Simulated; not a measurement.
## RbPt (hypothetical, P-6m2): thermal expansion from first principles

Wanted: α(T), C_P(T) and B(T) of RbPt (hypothetical) in the quasi-harmonic approximation. The crystal structure is hypothetical: it was made by swapping elements on a known structure type.

Calculated with an electronic-structure code; DFT PBE, scalar-relativistic, plane waves, PAW.

## Step 1: The structure

Symmetry: P-6m2, No. 187, hexagonal system. The conventional cell has a = 3.608 Å, b = 3.608 Å, c = 5.590 Å, α = 90.00°, β = 90.00°, γ = 120.00°. Nearest to Rb lie 6 Pt at 3.49 Å and 6 Rb at 3.61 Å. Nearest to Pt lie 6 Rb at 3.49 Å. Farther neighbours are not listed.

## Step 2: Probe on a coarse mesh

Before spending time, one coarse run tells the gap and the pressure of the starting cell.

input.yaml

```yaml
crystal:
  lattice:
    - [3.6082, 0.0, 0.0]
    - [-1.8041, 3.12479, 0.0]
    - [0.0, 0.0, 5.58954]
  atoms:
    - { symbol: Rb, position: [0.0, 0.0, 0.5] }
    - { symbol: Pt, position: [0.6666666667, 0.3333333333, 0.0] }
kpoints:
  mp_grid: { grid: [6, 6, 4] }
hamiltonian:
  xc: pbe
scf:
  occupations: { method: gaussian, width: 0.1 }
output:
  forces: true
  stress: true
  eigenvalues: true
```

Launch:

```
$ dft run input.yaml --threads 4 --pin off --max-ram 8192MiB --backend cpu --events-out ev --progress --plain --runs-dir out
```

Numbers of over 12 decimals in the logs are rounded to 6 here.

The log of the run:

```text
Engine: dft, x86_64-unknown-linux-gnu
Pseudopotentials: kind: paw
Pseudopotential: Rb, paw, valence charge 9, recommended cutoff 420 eV (normal), Rb.paw
Pseudopotential: Pt, paw, valence charge 18, recommended cutoff 420 eV (normal), Pt.paw
Functional definition: PBE
  parameter kappa = 0.804
  parameter beta = 0.066725
  exchange = pbe_x(kappa = kappa, mu = beta*pi^2/3)
  correlation = pbe_c(beta = beta)
Crystal: 2 atoms, lattice volume = 63.021 Å³
Basis set: ecut = 420 eV, 1219 PW (Γ), exchange–correlation on 50×50×80 points (8 copies of the dense FFT grid, shifted against one another)
Bands: 18, of which v1, the nominal top of the filled ones, is band 14 counted from 1 (13 counted from 0)
Symmetry: 12 space group operations
Space group: P-6m2 (ITA 187), of the structure as read, at distance tolerance 4.0e-5 Å
k-points: 21 of 144 (time reversal used)
Non-local potential: Rb, projectors of the file, l = 0: 3, l = 1: 2, l = 2: 2
Non-local potential: Pt, projectors of the file, l = 0: 3, l = 1: 2, l = 2: 2, l = 3: 1
PAW form: soft (Blöchl's): semilocal exchange-correlation on the pseudo side does not see the compensation charge
PAW one-centre angular grid: Rb, 110 points (default); XC on 64 Gauss nodes
PAW one-centre angular grid: Pt, 590 points (default); XC on 64 Gauss nodes
Initial density: superposition of atomic densities (neutral atoms: chi_scale 0, normalization atom), corrected by the library's trained network
Initial wavefunctions: pseudopotential atomic-orbital guess
Functional: x = pbe(κ = 0.804, μ = 0.219515), c = pbe(β = 0.066725)
SCF iter   1: F=—  HF=-15789.046016 eV  |F-HF|=—  |Δ(HF+E_count)|=         —  Δρ=1.70e-3  dr2=1.58e-3  ethr=1.77e-3  ⟨swp⟩=6.4  Hψ=2096  notcnv=0
preconditioner: auto → Resta (q_TF=auto, 2.369 Å⁻¹)  ε∞=5.7  [insulator: Δε(μ)=0.803 eV  Ē_g=8.881 eV  σ=0.100 eV  W_gap=0.60  n_scr=22 (ndim 8)  ℏωp=19.3 eV  f_vac=0.009  D(μ)=0.97/eV (n_scr^D=2)  ε∞_Penn≈5.7]
SCF iter   2: F=—  HF=-15789.047221 eV  |F-HF|=—  |Δ(HF+E_count)|=   1.21e-3  Δρ=9.15e-4  dr2=3.20e-4  ethr=5.85e-6  ⟨swp⟩=3.0  Hψ=889  notcnv=0
SCF iter   3: F=—  HF=-15789.047410 eV  |F-HF|=—  |Δ(HF+E_count)|=   1.89e-4  Δρ=3.34e-4  dr2=1.35e-4  ethr=1.19e-6  ⟨swp⟩=2.5  Hψ=583  notcnv=0
SCF iter   4: F=—  HF=-15789.047418 eV  |F-HF|=—  |Δ(HF+E_count)|=   8.13e-6  Δρ=1.73e-4  dr2=4.31e-5  ethr=4.98e-7  ⟨swp⟩=1.0  Hψ=370  notcnv=0
SCF iter   5: F=—  HF=-15789.047416 eV  |F-HF|=—  |Δ(HF+E_count)|=   2.13e-6  Δρ=7.08e-5  dr2=8.38e-6  ethr=1.60e-7  ⟨swp⟩=1.3  Hψ=378  notcnv=0
SCF iter   6: F=—  HF=-15789.047415 eV  |F-HF|=—  |Δ(HF+E_count)|=   1.44e-6  Δρ=1.31e-5  dr2=2.93e-7  ethr=3.10e-8  ⟨swp⟩=2.0  Hψ=419  notcnv=0
SCF iter   7: F=-15789.047415 eV  HF=-15789.047415 eV  |F-HF|=7.13e-9  |Δ(HF+E_count)|=   2.68e-8  Δρ=2.93e-6  dr2=9.90e-9  ethr=3.70e-10  ⟨swp⟩=7.0  Hψ=1680  notcnv=0
SCF 1 converged in 7 iterations: F = -15789.047415 eV  dr2 = 9.90e-9
  greatest PAW one-centre occupation: 1.000 electrons in one spin orbital (limit 2), on the Pt atom at site 1 (counted from 0), in its partial waves of l = 0
SCF converged after 7 iterations
Free energy (F): -15789.047415 eV
Harris-Foulkes:  -15789.047415 eV  (|F-HF|=7.13e-9)
Internal energy: -15789.042642 eV  (E = F + TS)
E sigma→0 (E₀):  -15789.045028 eV
Entropy (-TS):   -0.004772 eV (-2.386 meV/atom)
Fermi energy:    7.989363 eV
--- Per-component energies (eV) ---
  E_band       = -416.232951
  E_kinetic    = 830.074649
  E_local      = -3184.258457  (includes V_loc(G=0)·N_el)
  E_nonlocal   = 375.814616
  E_hartree    = 1162.918369
  E_xc         = -390.057165
  E_vxc        = -436.385357  (∫ρ·V_xc dr)
  E_paw        = -12073.084649  (= ΣΔE_a)
  E_vpaw       = -327.310370  (= ΣTr[D̂ρ^β])
  E_aug_tail   = 0.000193  (compensation charges beyond the density's cutoff)
  E_ewald      = -2510.450198
  E_smearing   = -0.004772  (= −TS)
  E_closure    = -0.000000  (closes the sum)
  Σ components = -15789.047415   (vs F -15789.047415, Δ=0.00e0)
--- Forces (eV/Å), atoms counted from 1 ---
  atom   1  Rb    -0.00000000    -0.00000000     0.00000000
  atom   2  Pt    -0.00000000    -0.00000000     0.00000000
  max |Σ_I F_I| component: 9.25e-17 eV/Å
--- Stress (GPa, compression-positive) ---
       -5.078447      -0.000000      -0.000000
        0.000000      -5.078447      -0.000000
       -0.000000      -0.000000      -4.229434
  P = ⅓ Tr σ = -4.7954 GPa (-47.954 kbar)
--- Band table (eV; the first three rows and the last of 21) ---
  k-point 0: bands = [... 10 lower, 7.0182, 7.0182, 7.4873, 7.4873, 10.7198, 11.3935, 14.1237, 14.1237]
  k-point 1: bands = [... 10 lower, 7.0064, 7.0064, 7.4874, 7.4874, 9.2231, 12.2055, 14.2558, 14.2558]
  k-point 2: bands = [... 10 lower, 6.9958, 7.0301, 7.4861, 7.4861, 7.9037, 12.4733, 14.4142, 14.4142]
  k-point 20: bands = [... 10 lower, 6.9425, 6.9727, 7.0941, 9.1761, 11.0441, 11.8397, 12.9965, 13.0400]
```

Wall time 1.1 s (4 threads of Intel Xeon Platinum 8259CL at 2.50GHz (Skylake/Cascade Lake), shared host); peak memory 0.4 GiB.

The column dr2 measures how far the density is from self-consistency, as an energy; F and HF (Harris–Foulkes) agree once it is small.

This step gave:

```yaml
pressure: -4.795 GPa
volume_per_atom: 31.51 Å³
gap_on_the_k_mesh: 0 eV
```

The start is under -4.8 GPa at this level and looks like a metal on this mesh.

## Step 3: Finding the static equilibrium

Phonons are second derivatives about a minimum, so cell and atoms are relaxed first, inside the symmetry of the start.

Edit input.yaml of step 2 so:

```diff
@@ -9,3 +9,3 @@
 kpoints:
-  mp_grid: { grid: [6, 6, 4] }
+  mp_grid: { grid: [15, 15, 8] }
 hamiltonian:
@@ -18 +18,6 @@
   eigenvalues: true
+relax:
+  adjacent_minimum: "off"
+  f_tol: 0.005
+  max_steps: 80
+  cell: { stress_tol: 0.05 }
```

The log of the run:

```text
[...]
Crystal: 2 atoms, lattice volume = 63.021 Å³
Basis set: ecut = 420 eV, 1219 PW (Γ), exchange–correlation on 50×50×80 points (8 copies of the dense FFT grid, shifted against one another)
Bands: 18, of which v1, the nominal top of the filled ones, is band 14 counted from 1 (13 counted from 0)
Symmetry: 12 space group operations
[...]
k-points: 135 of 1800 (time reversal used)
[...]
SCF iter   1: F=—  HF=-15789.002731 eV  |F-HF|=—  |Δ(HF+E_count)|=         —  Δρ=2.31e-3  dr2=4.31e-3  ethr=1.77e-3  ⟨swp⟩=6.4  Hψ=13536  notcnv=0
[...]
SCF iter   8: F=-15789.003693 eV  HF=-15789.003693 eV  |F-HF|=2.28e-9  |Δ(HF+E_count)|=   7.78e-9  Δρ=1.99e-6  dr2=3.73e-9  ethr=3.70e-10  ⟨swp⟩=5.7  Hψ=9252  notcnv=0
SCF 1 converged in 8 iterations: F = -15789.003693 eV  dr2 = 3.73e-9
[...]
relax step   1: F+E_penalty+E_count = -15789.00369323 eV  Δ(F+E_penalty+E_count) = +0.000e0 eV  max|allowed force component| = 1.388e-17 eV/Å  Δτ_max = 0.0000 Å  P = -4.620 GPa  Ω = 63.021 Å³  (8 SCF iters, dr2 threshold 1.00e-7 eV, accepted)
Crystal: 2 atoms, lattice volume = 55.989 Å³
Basis set: ecut = 420 eV, 1093 PW (Γ), exchange–correlation on 50×50×80 points (8 copies of the dense FFT grid, shifted against one another)
[...]
iter 1 solved again at ethr=8.29e-4 eV; its pass at ethr=3.10e-3 eV (dr2=2.24e-1 eV) is discarded
[...]
SCF iter   7: F=-15789.181569 eV  HF=-15789.181569 eV  |F-HF|=5.60e-8  |Δ(HF+E_count)|=   2.62e-6  Δρ=1.41e-5  dr2=1.35e-7  ethr=7.41e-10  ⟨swp⟩=4.8  Hψ=12509  notcnv=0
SCF 2 converged in 7 iterations: F = -15789.181569 eV  dr2 = 1.35e-7
relax step   2: F+E_penalty+E_count = -15789.18156915 eV  Δ(F+E_penalty+E_count) = -1.779e-1 eV  max|allowed force component| = 9.252e-18 eV/Å  Δτ_max = 0.0000 Å  P = -3.116 GPa  Ω = 55.989 Å³  energy of the carried Pulay correction = +7.157e-4 eV  (7 SCF iters, dr2 threshold 2.00e-7 eV, accepted)
Crystal: 2 atoms, lattice volume = 50.289 Å³
Basis set: ecut = 420 eV, 989 PW (Γ), exchange–correlation on 50×50×80 points (8 copies of the dense FFT grid, shifted against one another)
[...]
SCF iter   8: F=-15789.308490 eV  HF=-15789.308490 eV  |F-HF|=1.13e-8  |Δ(HF+E_count)|=   6.56e-8  Δρ=6.15e-6  dr2=2.92e-8  ethr=7.41e-10  ⟨swp⟩=6.2  Hψ=11136  notcnv=0
SCF 3 converged in 8 iterations: F = -15789.308490 eV  dr2 = 2.92e-8
relax step   3: F+E_penalty+E_count = -15789.30849010 eV  Δ(F+E_penalty+E_count) = -1.269e-1 eV  max|allowed force component| = 9.252e-18 eV/Å  Δτ_max = 0.0000 Å  P = -1.250 GPa  Ω = 50.289 Å³  energy of the carried Pulay correction = +1.390e-3 eV  (8 SCF iters, dr2 threshold 2.00e-7 eV, accepted)
[...]
relax step   4: F+E_penalty+E_count = -15789.34821154 eV  Δ(F+E_penalty+E_count) = -3.972e-2 eV  max|allowed force component| = 2.197e-17 eV/Å  Δτ_max = 0.0000 Å  P = +1.379 GPa  Ω = 46.027 Å³  energy of the carried Pulay correction = +1.961e-3 eV  (8 SCF iters, dr2 threshold 2.00e-7 eV, accepted)
[...]
relax step   5: F+E_penalty+E_count = -15789.35390545 eV  Δ(F+E_penalty+E_count) = -5.694e-3 eV  max|allowed force component| = 9.252e-18 eV/Å  Δτ_max = 0.0000 Å  P = -0.252 GPa  Ω = 47.623 Å³  energy of the carried Pulay correction = +1.756e-3 eV  (7 SCF iters, dr2 threshold 2.00e-7 eV, accepted)
[...]
relax step   6: F+E_penalty+E_count = -15789.35414168 eV  Δ(F+E_penalty+E_count) = -2.362e-4 eV  max|allowed force component| = 2.776e-17 eV/Å  Δτ_max = 0.0000 Å  P = -0.007 GPa  Ω = 47.396 Å³  energy of the carried Pulay correction = +1.783e-3 eV  (6 SCF iters, dr2 threshold 2.00e-7 eV, accepted)
Basis set: ecut = 420 eV, 895 PW (Γ), exchange–correlation on 48×48×80 points (8 copies of the dense FFT grid, shifted against one another)
[...]
SCF iter   7: F=-15789.352509 eV  HF=-15789.352509 eV  |F-HF|=1.27e-11  |Δ(HF+E_count)|=  5.46e-12  Δρ=9.35e-8  dr2=1.21e-11  ethr=1.00e-12  ⟨swp⟩=6.1  Hψ=10542  notcnv=0
SCF 7 converged in 7 iterations: F = -15789.352509 eV  dr2 = 1.21e-11
relax step   7: F+E_penalty+E_count = -15789.35250919 eV  Δ(F+E_penalty+E_count) = +1.632e-3 eV  max|allowed force component| = 3.701e-17 eV/Å  Δτ_max = 0.0000 Å  P = -0.017 GPa  Ω = 47.396 Å³  stress off target by 2.49e-2 GPa  SCF on the basis re-selected at this cell (its energy is not comparable with the rows above)  (7 SCF iters)
basis re-selected at this cell: Δ(F+E_penalty+E_count) = +1.632e-3 eV, ΔP = -0.010 GPa vs the last step (what re-selecting the basis moved, of the pressure what is left beyond the Pulay correction that the steps carried, after the strain that the cell walked since its last selection, with what the two solves' SCF thresholds leave and, on support functions, any second-order correction that the steps lacked; it is no measure of the basis error at this ecutwfc). The dense FFT grid was sized anew with the basis: this SCF ran on 24×24×40 points, the steps before it on 25×25×40, so part of this shift can come from that change (see relax.cell in the input reference). [rest of the remark cut]
SCF converged after 7 iterations
Free energy (F): -15789.352509 eV
[...]
Internal energy: -15789.345988 eV  (E = F + TS)
E sigma→0 (E₀):  -15789.349249 eV
Entropy (-TS):   -0.006521 eV (-3.261 meV/atom)
Fermi energy:    12.604498 eV
[...]
--- Stress (GPa, compression-positive) ---
       -0.024928       0.000000      -0.000000
        0.000000      -0.024928       0.000000
       -0.000000       0.000000      -0.000812
  P = ⅓ Tr σ = -0.0169 GPa (-0.169 kbar)
--- Band table (eV; the first three rows and the last of 135) ---
  k-point 0: bands = [... 10 lower, 10.7013, 10.7013, 11.6840, 11.6840, 14.5948, 15.4446, 18.3541, 18.3541]
  k-point 1: bands = [... 10 lower, 10.6984, 10.6984, 11.6841, 11.6841, 14.2442, 15.4599, 18.3797, 18.3797]
  k-point 2: bands = [... 10 lower, 10.6914, 10.6914, 11.6842, 11.6842, 13.4277, 15.4475, 18.4443, 18.4443]
  k-point 134: bands = [... 10 lower, 10.4476, 10.4969, 10.6892, 14.4368, 15.3047, 16.9559, 17.9647, 18.5823]
--- Relaxed structure (6 steps of the walk, 6 accepted, 1 SCFs on fresh bases) ---
  F+E_penalty+E_count = -15789.35250919 eV   max|allowed force component| = 3.701e-17 eV/Å   (the final SCF, on the basis selected at the relaxed cell)
  cell:  # Å, volume = 47.3956 Å³
    - [3.153473, -5.0484662501878094e-17, 0]
    - [-1.576736, 2.730988, 0]
    - [0, 0, 5.503380]
  atoms:
    - { symbol: Rb, position: [-2.7755575615628914e-17, 0, 0.500000] }
    - { symbol: Pt, position: [0.666667, 0.333333, 0] }
```

Elapsed: 26 s, on 4 threads; peak memory 0.58 GiB.

The steps of the relaxation:

| step | energy less that of the first step (eV) | largest force component (eV/Å) | pressure (GPa) | volume (Å³) |
| --- | --- | --- | --- | --- |
| 1 | 0.0000 | 0.0000 | -4.62 | 63.02 |
| 2 | -0.1779 | 0.0000 | -3.12 | 55.99 |
| 3 | -0.3048 | 0.0000 | -1.25 | 50.29 |
| 4 | -0.3445 | 0.0000 | 1.38 | 46.03 |
| 5 | -0.3502 | 0.0000 | -0.25 | 47.62 |
| 6 | -0.3504 | 0.0000 | -0.01 | 47.40 |
| 7* | -0.3488 | 0.0000 | -0.02 | 47.40 |

Relaxation steps marked * repeat the geometry before them on a plane-wave basis chosen anew for their cell, so energy and pressure can jump there.

The run keeps the 12 symmetry operations that it works with, so distortions that break them were not tested.

| cell as run | before | after | change |
| --- | --- | --- | --- |
| a (Å) | 3.608 | 3.153 | -12.6 % |
| b (Å) | 3.608 | 3.153 | -12.6 % |
| c (Å) | 5.590 | 5.503 | -1.5 % |
| volume (Å³/atom) | 31.51 | 23.70 | -24.8 % |

The relaxed structure:

```
Rb Pt
1.0
     3.15347    0.00000    0.00000
    -1.57674    2.73099    0.00000
     0.00000    0.00000    5.50338
Rb Pt
1 1
Direct
  0.00000 0.00000 0.50000
  0.66667 0.33333 0.00000
```

Numbers from this step:

- pressure: -0.01689 GPa
- volume per atom: 23.70 Å³

The relaxation ends with a pressure of -0.02 GPa.

(Continued in part 2 of 3.)

[Logs are printed without paths, hosts, clocks, repeated set-up lines and the standing remarks that a program may print on its own settings, such as how far it seeks lower states.]

[Hosts, paths, dates, database ids (printed as entryN), source tags and the programs' standing remarks are cut or masked in the printed files.]

[A step with changed settings may run another functional than the one named; its input shows which.]
